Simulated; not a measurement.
# What SnPb (model cell, started as rocksalt type) distorts into

Aim: this structure of SnPb (model cell, started as rocksalt type) is to be tested for unstable modes, and one is followed downhill.

Calculated with an electronic-structure code; DFT PBEsol, scalar-relativistic, plane waves, PAW; PAW set soft_1.

The structure was built from a prototype and need not be the compound's stable phase.

## (1) Set-up

The structure is cubic, space group Fm-3m (No. 225). The conventional cell has a = 6.222 Å, b = 6.222 Å, c = 6.222 Å, α = 90.00°, β = 90.00°, γ = 90.00°. Nearest to Pb lie 6 Sn at 3.11 Å. Nearest to Sn lie 6 Pb at 3.11 Å. Farther neighbours are not listed.

## (2) Response at finite wavevector

The cell comes from relaxations at this level that are not shown. Stability and thermal properties need the whole zone. Linear response on a 4×4×4 q mesh gives force constants as far as a supercell of that size would.

input.yaml reads:

```yaml
crystal:
  lattice:
    - [0.0, 3.1111967091, 3.1111967091]
    - [3.1111967091, 0.0, 3.1111967091]
    - [3.1111967091, 3.1111967091, 0.0]
  atoms:
    - { symbol: Pb, position: [0.0, 0.0, 0.0] }
    - { symbol: Sn, position: [0.5, 0.5, 0.5] }
kpoints:
  mp_grid: { grid: [12, 12, 12] }
hamiltonian:
  xc: pbesol
  pseudopotentials: { kind: paw, paw: { folder: soft_1 }, xc_functional: pbe }
scf:
  occupations: { method: methfessel_paxton, width: 0.2 }
output:
  eigenvalues: true
phonons:
  method: dfpt
  qmesh: [4, 4, 4]
  temperatures: { t_max: 1000, t_step: 50 }
  qpath:
    path:
      - [[0.0, 0.0, 0.0], [0.5, 0.0, 0.5], [0.625, 0.25, 0.625]]
      - [[0.375, 0.375, 0.75], [0.0, 0.0, 0.0], [0.5, 0.5, 0.5], [0.5, 0.25, 0.75], [0.5, 0.0, 0.5]]
    npoints: 10
```

Run with:

```bash
$ dft run input.yaml --threads 4 --pin off --max-ram 10240MiB --backend cpu --events-out ev --progress --plain --runs-dir out
```

Numbers of over 12 decimals in the logs are rounded to 6 here.

What it wrote:

```text
Engine: dft, aarch64-unknown-linux-gnu
Pseudopotentials: kind: paw
Pseudopotential: Pb, paw, valence charge 14, recommended cutoff 420 eV (normal), soft_1/Pb.paw
Pseudopotential: Sn, paw, valence charge 14, recommended cutoff 420 eV (normal), soft_1/Sn.paw
Functional definition: PBEsol
  exchange = pbesol_x
  correlation = pbesol_c
Crystal: 2 atoms, lattice volume = 60.230 Å³
Basis set: ecut = 420 eV, 1243 PW (Γ), exchange–correlation on 60×60×60 points (8 copies of the dense FFT grid, shifted against one another)
Bands: 18, of which v1, the nominal top of the filled ones, is band 14 counted from 1 (13 counted from 0)
Symmetry: 48 space group operations
k-points: 72 of 1728
Non-local potential: Pb, projectors of the file, l = 0: 2, l = 1: 2, l = 2: 2, l = 3: 1
Non-local potential: Sn, projectors of the file, l = 0: 2, l = 1: 2, l = 2: 2, l = 3: 1
PAW form: soft (Blöchl's): semilocal exchange-correlation on the pseudo side does not see the compensation charge
PAW frozen core: Pb, regenerated for the run's functional, and the local potential with it (the file was generated under x = pbe(κ = 0.804, μ = 0.219515), c = pbe(β = 0.066725))
PAW frozen core: Sn, regenerated for the run's functional, and the local potential with it (the file was generated under x = pbe(κ = 0.804, μ = 0.219515), c = pbe(β = 0.066725))
PAW one-centre angular grid: Pb, 590 points (default); XC on 64 Gauss nodes
PAW one-centre angular grid: Sn, 590 points (default); XC on 64 Gauss nodes
Initial density: superposition of atomic densities (chi_scale 0.1, normalization cell, long waves kept (reshape's long-wave potential 0.00 eV rms))
Initial wavefunctions: pseudopotential atomic-orbital guess
Functional: x = pbesol(κ = 0.804, μ = 0.123457), c = pbesol(β = 0.046)
SCF iter   1: F=—  HF=-17706.917297 eV  |F-HF|=—  |Δ(HF+E_count)|=         —  Δρ=2.06e-2  dr2=5.05e-1  ethr=3.10e-3  ⟨swp⟩=5.8  Hψ=6900  notcnv=0
preconditioner: auto → Kerker (q_TF=auto, 2.401 Å⁻¹)  [metal: Δε(μ)=0.040 eV  Ē_g=18.426 eV  σ=0.200 eV  W_gap=0.17  n_scr=14 (ndim 8)  ℏωp=25.3 eV  f_vac=0.000  D(μ)=1.49/eV (n_scr^D=14)]
SCF iter   2: F=—  HF=-17706.778588 eV  |F-HF|=—  |Δ(HF+E_count)|=   1.39e-1  S|Δr|=    0.00e0  Δρ=1.15e-2  dr2=1.61e-1  ethr=1.80e-3  ⟨swp⟩=2.0  Hψ=2112  notcnv=0  defer=3
SCF iter   3: F=—  HF=-17706.726278 eV  |F-HF|=—  |Δ(HF+E_count)|=   5.23e-2  S|Δr|=    0.00e0  Δρ=2.74e-3  dr2=7.31e-3  ethr=5.73e-4  ⟨swp⟩=2.2  Hψ=2174  notcnv=0  defer=3
SCF iter   4: F=—  HF=-17706.724510 eV  |F-HF|=—  |Δ(HF+E_count)|=   1.77e-3  S|Δr|=    0.00e0  Δρ=2.98e-4  dr2=4.81e-5  ethr=2.61e-5  ⟨swp⟩=2.9  Hψ=2021  notcnv=0  defer=3
SCF iter   5: F=—  HF=-17706.724526 eV  |F-HF|=—  |Δ(HF+E_count)|=   1.62e-5  S|Δr|=    0.00e0  Δρ=1.32e-4  dr2=1.27e-5  ethr=1.72e-7  ⟨swp⟩=2.0  Hψ=2284  notcnv=0  defer=3
SCF iter   6: F=—  HF=-17706.724536 eV  |F-HF|=—  |Δ(HF+E_count)|=   1.01e-5  S|Δr|=    0.00e0  Δρ=4.80e-5  dr2=1.98e-6  ethr=4.54e-8  ⟨swp⟩=2.8  Hψ=1904  notcnv=0  defer=3
SCF iter   7: F=—  HF=-17706.724535 eV  |F-HF|=—  |Δ(HF+E_count)|=   1.67e-6  S|Δr|=    0.00e0  Δρ=1.22e-5  dr2=1.21e-7  ethr=7.06e-9  ⟨swp⟩=2.0  Hψ=1533  notcnv=0  defer=5
SCF iter   8: F=—  HF=-17706.724535 eV  |F-HF|=—  |Δ(HF+E_count)|=   2.44e-9  S|Δr|=    0.00e0  Δρ=2.13e-6  dr2=3.98e-9  ethr=4.33e-10  ⟨swp⟩=2.0  Hψ=1806  notcnv=0  defer=5
SCF iter   9: F=—  HF=-17706.724535 eV  |F-HF|=—  |Δ(HF+E_count)|=  2.33e-10  S|Δr|=    0.00e0  Δρ=5.93e-7  dr2=1.75e-10  ethr=1.42e-11  ⟨swp⟩=2.1  Hψ=1923  notcnv=0  defer=5
SCF iter  10: F=-17706.724535 eV  HF=-17706.724535 eV  |F-HF|=3.64e-12  |Δ(HF+E_count)|=  2.91e-11  S|Δr|=    0.00e0  Δρ=7.85e-8  dr2=3.63e-12  ethr=1.00e-12  ⟨swp⟩=5.6  Hψ=6959  notcnv=0
SCF 1 converged in 10 iterations: F = -17706.724535 eV  dr2 = 3.63e-12
  greatest PAW one-centre occupation: 0.991 electrons in one spin orbital (limit 2), on the Sn atom at site 1 (counted from 0), in its partial waves of l = 2
Initial density: read from a saved state, or passed on in memory by an earlier SCF of this step, an earlier step, the calling program or the single point that the run made first
iter 1 solved again at ethr=1.80e-7 eV; its pass at ethr=3.10e-3 eV (dr2=5.03e-5 eV) is discarded
SCF iter   1: F=—  HF=-17706.724534 eV  |F-HF|=—  |Δ(HF+E_count)|=         —  Δρ=1.19e-6  dr2=5.10e-10  ethr=1.80e-7  ⟨swp⟩=3.3  Hψ=10554  notcnv=0
eigensolver tolerance schedule: the retry pair's looser diagonalisation over-reported the residual by 98710.80 of it (diagonalisation noise at an unbounded share of the residual, at the tolerance the schedule requests for it); recorded, not acted on — ethr = c·dr2/N_el stays at c = 1.0e-1
preconditioner: auto → Kerker (q_TF=auto, 2.401 Å⁻¹)  [metal: Δε(μ)=0.024 eV  Ē_g=18.638 eV  σ=0.200 eV  W_gap=0.10  n_scr=14 (ndim 8)  ℏωp=25.3 eV  f_vac=0.000  D(μ)=1.51/eV (n_scr^D=14)]
SCF iter   2: F=—  HF=-17706.724535 eV  |F-HF|=—  |Δ(HF+E_count)|=   5.03e-7  S|Δr|=    0.00e0  Δρ=6.96e-7  dr2=1.85e-10  ethr=1.82e-12  ⟨swp⟩=3.8  Hψ=3495  notcnv=0
SCF iter   3: F=—  HF=-17706.724535 eV  |F-HF|=—  |Δ(HF+E_count)|=  1.09e-10  S|Δr|=    0.00e0  Δρ=4.24e-7  dr2=6.52e-11  ethr=1.00e-12  ⟨swp⟩=2.0  Hψ=2149  notcnv=0
SCF iter   4: F=—  HF=-17706.724535 eV  |F-HF|=—  |Δ(HF+E_count)|=  4.00e-11  S|Δr|=    0.00e0  Δρ=1.94e-7  dr2=1.30e-11  ethr=1.00e-12  ⟨swp⟩=1.0  Hψ=1296  notcnv=0
SCF iter   5: F=-17706.724535 eV  HF=-17706.724535 eV  |F-HF|=3.64e-12  |Δ(HF+E_count)|=  3.64e-12  S|Δr|=    0.00e0  Δρ=7.30e-8  dr2=1.74e-12  ethr=1.00e-12  ⟨swp⟩=3.0  Hψ=3202  notcnv=0
SCF 2 converged in 5 iterations: F = -17706.724535 eV  dr2 = 1.74e-12
phonons: the bands overlap, so this run is a metal and interpolates without the dipole-dipole term. If the crystal is really an insulator or semiconductor, its LO-TO splitting is missing
NSCF: frozen V_eff on 72 k-points
WARN: eigensolver did not converge in 2 slots of this pass, the one above among them; of largest residual over every band (k=28): 1 band(s) unlocked (lowest unlocked band 17, counted from 0; max residual 9.47e-6 eV among the unlocked bands, 9.47e-6 eV over every band); of lowest unlocked band (k=28): band 17
NSCF: frozen V_eff on 163 k-points
DFPT response loops at q = (0, 0, 0) (fractional): preconditioner auto → Kerker (q_TF=auto, 2.401 Å⁻¹) (partly filled bands, converged f_vac=0.000); β = 1.00, the filter's whole step (`scf.mixing.beta` (0.50) is not read by the response loops under this deck's `scf.mixing.preconditioner`; to damp them name `kerker` or `kerker_dos`, under which they read `scf.mixing.beta`, and type it under 1.00, their step now; both keys bind the ground state too); Broyden in place of MSR1
NSCF: frozen V_eff on 1872 k-points
DFPT response loops at q = (0, 0, 0.25) (fractional): mixed as the last ones told, above
NSCF: frozen V_eff on 952 k-points
DFPT response loops at q = (0, 0, -0.5) (fractional): mixed as the last ones told, above
NSCF: frozen V_eff on 1020 k-points
DFPT response loops at q = (0, 0.25, 0.25) (fractional): mixed as the last ones told, above
NSCF: frozen V_eff on 3456 k-points
DFPT response loops at q = (0, 0.25, -0.5) (fractional): mixed as the last ones told, above
NSCF: frozen V_eff on 1872 k-points
DFPT response loops at q = (0, 0.25, -0.25) (fractional): mixed as the last ones told, above
NSCF: frozen V_eff on 560 k-points
DFPT response loops at q = (0, -0.5, -0.5) (fractional): mixed as the last ones told, above
NSCF: frozen V_eff on 1020 k-points
DFPT response loops at q = (0.25, -0.5, -0.25) (fractional): mixed as the last ones told, above
SCF converged after 10 iterations
Stability not checked: this state was not tested for a lower state beside it, because cold or Methfessel-Paxton smearing, or corrected tetrahedra, fill the levels in a way that the test cannot read (fill_not_monotonic; see scf.lower_state_search)
Free energy (F): -17706.724535 eV
Harris-Foulkes:  -17706.724535 eV  (|F-HF|=3.64e-12)
Internal energy: -17706.721402 eV  (E = F + TS)
E sigma→0 (E₀):  -17706.723751 eV
Entropy (-TS):   -0.003133 eV (-1.567 meV/atom)
Fermi energy:    9.954680 eV
--- Per-component energies (eV) ---
  E_band       = -139.186994
  E_kinetic    = 462.096861
  E_local      = -2121.160368  (includes V_loc(G=0)·N_el)
  E_nonlocal   = 454.710570
  E_hartree    = 939.841341
  E_xc         = -328.302720
  E_vxc        = -217.894292  (∫ρ·V_xc dr)
  E_paw        = -14540.392289  (= ΣΔE_a)
  E_vpaw       = -596.622679  (= ΣTr[D̂ρ^β])
  E_aug_tail   = 0.000279  (compensation charges beyond the density's cutoff)
  E_ewald      = -2573.862086
  E_core_change = 0.347010  (= ΣΔE_core)
  E_smearing   = -0.003133  (= −TS)
  E_closure    = -0.000000  (closes the sum)
  Σ components = -17706.724535   (vs F -17706.724535, Δ=0.00e0)
--- Band table (eV; the first three rows and the last of 72) ---
  k-point 0: bands = [... 10 lower, -1.3110, 7.7288, 10.1618, 10.1618, 10.1618, 15.2250, 15.2250, 15.2250]
  k-point 1: bands = [... 10 lower, -1.2312, 7.2164, 10.1793, 10.1793, 10.4861, 14.8605, 14.8744, 14.8744]
  k-point 2: bands = [... 10 lower, -0.9926, 6.1614, 10.2396, 10.2396, 10.9705, 14.1229, 14.1229, 14.1301]
  k-point 71: bands = [... 10 lower, 1.7927, 3.3008, 6.4493, 6.4493, 11.9921, 12.3997, 16.1865, 16.1865]
--- Phonons (Γ-DFPT): 2 representative perturbations + reference (Σ response iterations 6) ---
  ASR residual: 9.106e-6 → 0.000e0 eV/Å²; symmetrization residual: 6.923e-5 eV/Å²
  ASR residual per site (eV/Å²): 2.43e-6 9.11e-6
  Γ frequencies (cm⁻¹): 0.00 0.00 0.00 109.02 109.02 109.02
--- Phonons (arbitrary-q DFPT): 8 irreducible q on the 4×4×4 mesh ---
  q = [0.0000, 0.0000, 0.0000] (star 1, of the zone-centre solve; hermiticity 4.20e-5, symmetrization 6.99e-12): -0.00 0.00 0.00 109.02 109.02 109.02
  q = [0.0000, 0.0000, 0.2500] (star 8, 2 solved perturbations on 936 of 1728 k-point pairs; hermiticity 9.06e-6, symmetrization 4.30e-12): 38.97 38.97 48.75 65.77 82.73 82.73
  q = [0.0000, 0.0000, -0.5000] (star 4, 2 solved perturbations on 476 of 1728 k-point pairs; hermiticity 4.15e-13, symmetrization 7.45e-12): 61.76 61.76 71.08 78.92 78.92 94.58
  q = [0.0000, 0.2500, 0.2500] (star 6, 4 solved perturbations in 1608 linear systems a pass and spin channel, the states on 510 of 1728 k-point pairs; hermiticity 4.70e-5, symmetrization 8.84e-13): -13.98 -13.98 60.14 86.63 104.02 104.02
  q = [0.0000, 0.2500, -0.5000] (star 24, 4 solved perturbations in 5328 linear systems a pass and spin channel, the states on 1728 of 1728 k-point pairs; hermiticity 8.00e-6, symmetrization 2.37e-12): 34.66 36.20 42.17 94.05 96.27 103.70
  q = [0.0000, 0.2500, -0.2500] (star 12, 4 solved perturbations in 2892 linear systems a pass and spin channel, the states on 936 of 1728 k-point pairs; hermiticity 3.75e-5, symmetrization 4.08e-12): -16.12 52.75 65.42 77.70 86.09 104.17
  q = [0.0000, -0.5000, -0.5000] (star 3, 4 solved perturbations in 886 linear systems a pass and spin channel, the states on 280 of 1728 k-point pairs; hermiticity 3.61e-5, symmetrization 1.59e-12): -25.37 -22.89 -22.89 110.20 110.20 112.27
  q = [0.2500, -0.5000, -0.2500] (star 6, 4 solved perturbations in 1544 linear systems a pass and spin channel, the states on 510 of 1728 k-point pairs; hermiticity 2.58e-5, symmetrization 1.69e-12): -20.56 -20.56 65.88 84.59 109.23 109.23
  sum rule: each row above includes the acoustic sum rule's correction from the zone centre's row sums; it moved no ω² by more than (0.14 cm⁻¹)²
  mesh force constants: q→R imaginary residual 9.26e-18; ASR residual 9.106e-6 → 0.000e0 eV/Å²; symmetrization residual 2.220e-15 eV/Å²
  interpolated dispersion: 62 rows × 6 modes
  density of states and harmonic sums: on the 20×20×20 q-mesh, interpolated from the force constants of a 4×4×4 supercell (no non-analytic term)
  largest difference from the sums on the solved wave vectors: F 5.39e-2 eV, S 6.38e-5 and C_V 1.01e-5 eV/K
  zero-point energy: 0.023874 eV/cell   skipped modes (ω ≤ 0): 188, of them read as no rigid motion or as one in doubt: 185 (6.349e-1 modes/cell left out, lowest -26.18 cm⁻¹)   left out of the sums: 1.06e-1 of the cell's modes: C_V's classical limit lies that fraction below 3 k_B per atom; for a crystal, a wire or a layer, F and S can be off by more, and a phonons.interpolated_qmesh denser along its periods is the remedy for the sampling
```

Elapsed: 6.9 min, on 4 threads of Arm Neoverse V1, shared host; peak memory 4.1 GiB.

The column dr2 measures how far the density is from self-consistency, as an energy; F and HF (Harris–Foulkes) agree once it is small.

Numbers from this step:

```
volume per atom                                         : 30.11 Å³
gap on the k-mesh                                       : 0 eV
sum-rule residual before enforcement                    : 9.11e-6 eV/Å²
lowest frequency on the path                            : -26.27 cm⁻¹
point group                                             : m-3m
highest frequency on the path or at a solved wavevector : 112.9 cm⁻¹
highest optical mode at the zone centre (no LO-TO term) : 109.0 cm⁻¹
lowest optical zone-centre mode                         : 109.0 cm⁻¹
lowest mode on the q mesh (acoustic modes at Γ apart)   : -25.37 cm⁻¹
```

Frequencies (cm⁻¹) solved at each irreducible wavevector; negative means imaginary. Frequencies by wavevector, by row:

```
q in reciprocal lattice units  star  mode 1  mode 2  mode 3  mode 4  mode 5  mode 6
                        0 0 0     1       0       0       0     109     109     109
                     0 0 0.25     8      39      39    48.8    65.8    82.7    82.7
                     0 0 -0.5     4    61.8    61.8    71.1    78.9    78.9    94.6
                  0 0.25 0.25     6     -14     -14    60.1    86.6     104     104
                  0 0.25 -0.5    24    34.7    36.2    42.2      94    96.3   103.7
                 0 0.25 -0.25    12   -16.1    52.8    65.4    77.7    86.1   104.2
                  0 -0.5 -0.5     3   -25.4   -22.9   -22.9   110.2   110.2   112.3
              0.25 -0.5 -0.25     6   -20.6   -20.6    65.9    84.6   109.2   109.2
```

Interpolated from a 4×4×4 q mesh. Phonon branches along the path, in cm⁻¹:

```
    point  branch 1  branch 2  branch 3  branch 4  branch 5  branch 6
        Γ         0         0         0       109       109       109
  halfway       -14       -14        60        87       104       104
        X       -25       -23       -23       110       110       112
  halfway       -26         3         9       105       106       112
        U       -26        34        45        94        97       113
jump to K       -26        34        45        94        97       113
  halfway       -16        56        58        74        75        95
        Γ         0         0         0       109       109       109
  halfway        39        39        49        66        83        83
        L        62        62        71        79        79        95
  halfway        38        38        64        82       100       100
        W       -21       -21        66        85       109       109
  halfway       -25       -24        40        98       107       112
        X       -25       -23       -23       110       110       112
```

The phonon branches as a text plot (rows in cm⁻¹):

```
    110 |**     *************         ***                ********
    104 | **   * ***   **    **     **  **             **   ***
     98 |   ***         ***    *  ***    **         ***
     93 |  *    *         ***   *****           *****       **
     87 |   *  *           * **           **   *   *     ***
     81 |    **             **** ***        *    ********
     75 |                      **          * ****
     69 |                        *           *  ****
     64 |                   ****            *  ***  ********
     58 |    ****          *   **             **  **        *
     52 |   *                **  *           **     *
     46 |        *        * *    *          **       *       *
     40 |                * *      **       **         *
     35 |  *      **      *       **
     29 |               **          *     **           *      *
     23 |               *           *     *
     17 | *                              *              *
     11 |              *             *  **
      6 |              *                *
      0 |*                            **
     -6 | *                          *
    -12 |  *****    *               *                          *
    -18 |       *           ********                     *
    -23 |        ***********                              *******
         Γ           X  U|K            Γ         L        W     X
```

Symmetry leaves 8 wavevectors to solve. The lowest mode among them, the acoustic zeros apart, lies at q = (0, -0.5, -0.5) and is imaginary, 25.4i cm⁻¹, so the energy falls along it.

## (3) The mode frozen in, largest atomic shift 0 Å

The mode followed lies at q = (0, -0.5, -0.5) with frequency 22.9i cm⁻¹ and is 2-fold degenerate, one of the unstable modes though not the softest. At small amplitude the distorted cell has space group no. 11 by a symmetry search on the positions. The undistorted cell that holds it gives the zero of energy on the same k mesh.

System of this step: SnPb (model cell, started as rocksalt type). Symmetry: Fm-3m, No. 225, cubic system. Conventional cell: a = 6.222 Å, b = 6.222 Å, c = 6.222 Å, α = 90.00°, β = 90.00°, γ = 90.00°. Nearest to Pb lie 6 Sn at 3.11 Å. Nearest to Sn lie 6 Pb at 3.11 Å. Farther neighbours are not listed.

input.yaml, the sections that differ from step 2:

```yaml
crystal:
  lattice:
    - [0.0, -3.1111967091, -3.1111967091]
    - [0.0, 3.1111967091, -3.1111967091]
    - [6.2223934182, 0.0, 0.0]
  atoms:
    - { symbol: Pb, position: [0.5, 0.5, 0.5] }
    - { symbol: Pb, position: [0.0, 0.0, 0.0] }
    - { symbol: Sn, position: [0.5, 0.5, 0.0] }
    - { symbol: Sn, position: [0.0, 0.0, 0.5] }
kpoints:
  mp_grid: { grid: [10, 10, 8] }
output:
  forces: true
  stress: true
  eigenvalues: true
# hamiltonian, scf: as in step 2
# phonons: removed
```

What it wrote:

```text
[...]
Crystal: 4 atoms, lattice volume = 120.460 Å³
Basis set: ecut = 420 eV, 2405 PW (Γ), exchange–correlation on 60×60×90 points (8 copies of the dense FFT grid, shifted against one another)
Bands: 34, of which v1, the nominal top of the filled ones, is band 28 counted from 1 (27 counted from 0)
Symmetry: 32 space group operations
[...]
k-points: 105 of 800
[...]
k-point 0: bands = [... 24 lower, 7.7288, 7.8844, 7.8844, 10.1598, 10.1627, 10.1627, 13.1196, 15.2250, ... 2 higher]
  k-point 1: bands = [... 24 lower, 7.3606, 7.9474, 7.9474, 10.0304, 10.0304, 10.6883, 13.1702, 14.3999, ... 2 higher]
  k-point 2: bands = [... 24 lower, 6.8888, 8.1327, 8.1327, 9.6906, 9.6906, 11.8070, 12.8820, 13.3221, ... 2 higher]
  k-point 104: bands = [... 24 lower, 6.4501, 6.4501, 6.4501, 6.4501, 11.9902, 11.9902, 12.3998, 12.3998, ... 2 higher]
[key lines of the parts left out:]
SCF converged after 8 iterations
Free energy (F): -35413.448681 eV
Fermi energy:    9.953145 eV
P = ⅓ Tr σ = 0.0326 GPa (0.326 kbar)
```

It took 6.9 s on 4 threads; peak memory 0.6 GiB.

This step gave:

```
pressure                         : 0.03259 GPa
energy from the undistorted cell : 0 meV/atom
```

The run ends at a pressure of 0.03 GPa.

(Continued in part 2 of 3.)

[Logs are printed without paths, hosts, clocks, repeated set-up lines and the standing remarks that a program may print on its own settings, such as how far it seeks lower states.]

[Hosts, paths, dates, database ids (printed as entryN), source tags and the programs' standing remarks are cut or masked in the printed files.]
